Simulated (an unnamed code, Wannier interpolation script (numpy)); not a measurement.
# 1T MnCl2 monolayer: topological class of the filled bands

Do the filled bands of 1T MnCl2 monolayer carry a topological index?

Calculated with the unnamed code; PBE, plane waves, spinors with spin–orbit coupling.

### Step 1. The starting structure

The cell holds 3 atoms: 1 Mn and 2 Cl. Cell: a = 3.307 Å, b = 3.307 Å, c = 15.780 Å, α = 90.0°, β = 90.0°, γ = 120.0°. own sheet built from covalent radii, 13 A of vacuum; start for a relaxation. Vacuum lies along c.

 

### Step 2. Coarse relaxation

The built sheet is only a guess, so atoms and in-plane cell are relaxed first, cheaply: no spin–orbit coupling and a coarse mesh. The height of the cell is held.

input.yaml reads:

```yaml
crystal:
  lattice:
    - [3.30652, 0.0, 0.0]
    - [-1.65326, 2.86353, 0.0]
    - [0.0, 0.0, 15.78]
  atoms:
    - { symbol: Mn, position: [0.0, 0.0, 0.5], spin: 4.0 }
    - { symbol: Cl, position: [0.33333333, 0.66666667, 0.58812359] }
    - { symbol: Cl, position: [0.66666667, 0.33333333, 0.41187641] }
magnetization:
  spin_polarized: true
kpoints:
  mp_grid: { grid: [6, 6, 1] }
scf:
  occupations: { method: fermi_dirac, width: 0.05 }
  max_iter: 100
hamiltonian:
  xc: pbe
relax:
  adjacent_minimum: "off"
  f_tol: 0.05
  max_steps: 40
  cell: { fix: [c, alpha, beta] }
```

Launch:

```
> dft run input.yaml --threads 4 --pin off --max-ram 10240MiB --backend cpu --events-out ev --progress --plain --runs-dir out
```

Numbers of over 12 decimals in the logs are rounded to 6 here.

What it wrote:

```text
Engine: dft, aarch64-unknown-linux-gnu
Pseudopotentials: kind: paw
Pseudopotential: Mn, paw, valence charge 15, recommended cutoff 420 eV (normal), Mn.paw
Pseudopotential: Cl, paw, valence charge 7, recommended cutoff 420 eV (normal), Cl.paw
Functional definition: PBE
  parameter kappa = 0.804
  parameter beta = 0.066725
[...]
F+E_penalty+E_count = -6061.06981591 eV   max|allowed force component| = 2.260e-3 eV/Å   (the final SCF, on the basis selected at the relaxed cell)
  cell:  # Å, volume = 188.3599 Å³
    - [3.712576, 0.0, 0]
    - [-1.856288, 3.215185, 0]
    - [0, 0, 15.78]
  atoms:
    - { symbol: Mn, position: [0, 0, 0.5] }
    - { symbol: Cl, position: [0.333333, 0.666667, 0.587755] }
    - { symbol: Cl, position: [0.666667, 0.333333, 0.412245] }
[key lines of the parts left out:]
SCF converged after 7 iterations
Magnetization: 5.0000 μB (17.0000 up, 12.0000 down)
Free energy (F): -6061.069816 eV
Fermi energy:    -1.382725 eV
P = ⅓ Tr σ = 0.0002 GPa (0.002 kbar)
```

The job ended after 6.4 s (4 threads of Arm Neoverse V2, shared host; peak memory 0.48 GiB; 22 s of CPU time).

Relaxation path:

```tsv
step	energy less that of the first step (eV)	largest force component (eV/Å)	pressure (GPa)	volume (Å³)
1	0.0000	1.7109	7.02	149.41
2	-0.5811	0.5853	2.78	164.45
3	-0.7592	0.2123	0.80	180.06
4	-0.7782	0.0113	0.08	185.69
5	-0.7785	0.0104	0.00	187.03
6*	-0.7875	0.0097	0.09	187.03
7	-0.7879	0.0023	0.00	188.36
8*	-0.7880	0.0023	0.00	188.36
```

Relaxation steps marked * repeat the geometry before them on a plane-wave basis chosen anew for their cell, so energy and pressure can jump there.

Forces are held to the 12 operations that the run works with; a distortion that breaks them can't arise in this run.

```tsv
cell as run	before	after	change
a (Å)	3.307	3.713	+12.3 %
b (Å)	3.307	3.713	+12.3 %
```

The relaxed structure:

```xyz
3
Lattice="3.7126 0.0000 0.0000 -1.8563 3.2152 0.0000 0.0000 0.0000 15.7800" Properties=species:S:1:pos:R:3
Mn    0.0000    0.0000    7.8900
Cl    0.0000    2.1435    9.2748
Cl    1.8563    1.0717    6.5052
```

### Step 3. Relaxation

A finer mesh and a tighter force limit carry the relaxation on; a new start also renews the basis for the changed cell.

input.yaml, the sections that differ from step 2:

```yaml
crystal:
  lattice:
    - [3.7125760458, 0.0, 0.0]
    - [-1.8562880229, 3.2151851691, 0.0]
    - [0.0, 0.0, 15.78]
  atoms:
    - { symbol: Mn, position: [0.0, 0.0, 0.5], spin: 4.0 }
    - { symbol: Cl, position: [0.3333333333, 0.6666666667, 0.5877550059] }
    - { symbol: Cl, position: [0.6666666667, 0.3333333333, 0.4122449941] }
kpoints:
  mp_grid: { grid: [7, 7, 1] }
relax:
  adjacent_minimum: "off"
  f_tol: 0.01
  max_steps: 60
  cell: { fix: [c, alpha, beta] }
# magnetization, scf, hamiltonian: as in step 2
```

What it wrote:

```text
[...]
Crystal: 3 atoms, lattice volume = 188.360 Å³
Basis set: ecut = 420 eV, 3665 PW (Γ), exchange–correlation on 50×50×216 points (8 copies of the dense FFT grid, shifted against one another)
Bands: 21, of which v1, the nominal top of the filled ones, is band 15 counted from 1 (14 counted from 0)
Symmetry: 12 space group operations
[...]
P = ⅓ Tr σ = -0.0004 GPa (-0.004 kbar)
--- Relaxed structure (1 steps of the walk, 1 accepted, 1 SCFs on fresh bases) ---
[...]
cell:  # Å, volume = 188.3599 Å³
    - [3.712576, 0.0, 0.0]
    - [-1.856288, 3.215185, 0.0]
    - [0.0, 0.0, 15.78]
  atoms:
    - { symbol: Mn, position: [0.0, 0.0, 0.5] }
    - { symbol: Cl, position: [0.333333, 0.666667, 0.5877550059] }
    - { symbol: Cl, position: [0.666667, 0.333333, 0.412245] }
[key lines of the parts left out:]
SCF converged after 5 iterations
Magnetization: 5.0000 μB (17.0000 up, 12.0000 down)
Free energy (F): -6061.069960 eV
Fermi energy:    -1.382330 eV
```

It took 1.8 s on 4 threads; peak memory 0.47 GiB; 6.3 s of CPU time.

Little changed from the start: no atom moved by 0.005 Å and no cell edge by 0.1 %.

The relaxations use PAW potentials, the runs below norm-conserving ones.

### Step 4. Self-consistent run, the unnamed code

Spin–orbit coupling can change the order of the bands, so the run uses two-component states.

Starting order: parallel moments, majority spin along (0.00, 0.00, 1.00).

input.yaml reads:

```yaml
crystal:
  lattice:
    - [3.7125760458, 0.0, 0.0]
    - [-1.8562880229, 3.2151851691, 0.0]
    - [0.0, 0.0, 15.78]
  atoms:
    - { symbol: Mn, position: [0.0, 0.0, 0.5], spin: 4.0, spin_axis: [0.0, 0.0, 1.0] }
    - { symbol: Cl, position: [0.3333333333, 0.6666666667, 0.5877550059] }
    - { symbol: Cl, position: [0.6666666667, 0.3333333333, 0.4122449941] }
kpoints:
  mp_grid: { grid: [7, 7, 1] }
  band_path:
    path:
      - [0.0, 0.0, 0.0]
      - [0.5, 0.0, 0.0]
      - [0.3333333333, 0.3333333333, 0.0]
      - [0.0, 0.0, 0.0]
    npoints: 15
scf:
  occupations: { method: fermi_dirac, width: 0.05 }
  n_extra_bands: 9
  max_iter: 120
hamiltonian:
  xc: pbe
  pseudopotentials: { kind: nc_fr }
magnetization:
  noncollinear: true
  spin_orbit: true
basis:
  ecutwfc: 1040.0
output:
  write_bands: true
  eigenvalues: true
checkpoint:
  write: ck
```

What it wrote:

```text
Warning: basis.ecutwfc = 1040 eV is below the records' recommended 1306.14654 eV, and the density's cutoff is lower with it unless basis.ecutrho_ratio is high enough to keep the records' density cutoff: compare with a run at a higher cutoff
[...]
Crystal: 3 atoms, lattice volume = 188.360 Å³
Basis set: ecut = 1040 eV, 14315 PW (Γ)
[...]
k-point 0: bands = [... 25 lower, -4.1652, -4.0018, -2.3669, -2.3457, -0.0805, -0.0783, 0.1711, 0.9797, ... 5 higher]
  k-point 1: bands = [... 25 lower, -4.0430, -3.8113, -2.6798, -2.4280, -0.1118, 0.0719, 0.2758, 0.8148, ... 5 higher]
  k-point 2: bands = [... 25 lower, -4.0082, -3.8477, -2.8064, -2.4823, -0.2491, 0.3181, 0.4214, 0.8612, ... 5 higher]
  k-point 7: bands = [... 25 lower, -4.0584, -3.8954, -2.7510, -2.6235, 0.1243, 0.2711, 0.4157, 0.9429, ... 5 higher]
[key lines of the parts left out:]
SCF converged after 11 iterations
Magnetization: |M| = 4.9988 μB,  M = (+0.0000, -0.0000, +4.9988) μB
Free energy (F): -3859.196087 eV
Fermi energy:    -1.367800 eV
```

The job ended after 50 s (4 threads; peak memory 2.1 GiB).

Numbers from this step:

```yaml
fermi_energy: -1.368 eV
gap_the_smaller_of_mesh_and_path: 1.962 eV
magnetization: 4.999 μB
```

The run ends ferromagnetic, in the typed pattern.

The cutoff lies under the one recommended for these potentials, to save time; total energies need not be converged at it.

### Step 5. Topological invariants

The run restarts from the converged density, follows the filled states over planes of the zone, and reads parities where the symmetry of the state allows it.

input.yaml, the sections that differ from step 4:

```yaml
kpoints:
  mp_grid: { grid: [7, 7, 1] }
checkpoint:
  read: ck
output:
  topological_invariants: true
# crystal, scf, hamiltonian, magnetization, basis: as in step 4
```

What it wrote:

```text
[...]
Crystal: 3 atoms, lattice volume = 188.360 Å³
Basis set: ecut = 1040 eV, 14315 PW (Γ)
Bands: 38, of which v1, the nominal top of the filled ones, is band 29 counted from 1 (28 counted from 0)
Symmetry: 6 space group operations + 6 with time reversal
[...]
k-points: 8 of 49 (time reversal used)
[...]
the run has no time-reversal symmetry; each plane has a Chern number C
  bands 29 and 30 are separated throughout the plane, as estimated from the states at the SCF's k-points
  smallest direct gap kept (no minimum is searched for): 2.0564 eV, known to 4.7e-3 eV, at k = (0.5000, 0.5000, 0.0000) in reciprocal vectors
  plane       C
  k3 = 0      0
[key lines of the parts left out:]
Converged-ψ floor refinement (derivative, response, wavefunction or occupation consumer): ⟨swp⟩=9.9  Hψ=1408  notcnv=0
SCF converged after 3 iterations
Magnetization: |M| = 4.9988 μB,  M = (+0.0000, +0.0000, +4.9988) μB
Free energy (F): -3859.196087 eV
Fermi energy:    -1.367799 eV
```

Wall time 34 s (4 threads); peak memory 2 GiB; 2.2 min of CPU time.

Planes of the zone:

```tsv
normal	place	result
b3	centre	Chern number 0
```

All planes carry Chern number 0, so the filled bands give no quantised Hall current.

### Step 6. Outcome

| Property | Result |
| --- | --- |
| direct gap between filled and empty bands | open |
| Chern numbers of the planes | 0 |

What this shows: All planes carry Chern number 0, so the filled bands give no quantised Hall current. The typed magnetic state was kept; it was not shown to be the lowest, and a real sample may order otherwise. Without a Hubbard U, semilocal functionals describe the d shells of such compounds poorly.

[Logs and program files are shortened in this print: banners, set-up blocks, solver, clock and traceback lines can be left out without a mark of their own.]

[Logs are printed without paths, hosts, clocks, repeated set-up lines and the standing remarks that a program may print on its own settings, such as how far it seeks lower states.]

[Hosts, paths, dates, database ids (printed as entryN), source tags and the programs' standing remarks are cut or masked in the printed files.]

[Where a cell is said to come from a database of computed structures, the database is the Materials Project.]

[Lattice constants of own cells that a recipe calls measured were typed without a cited source.]
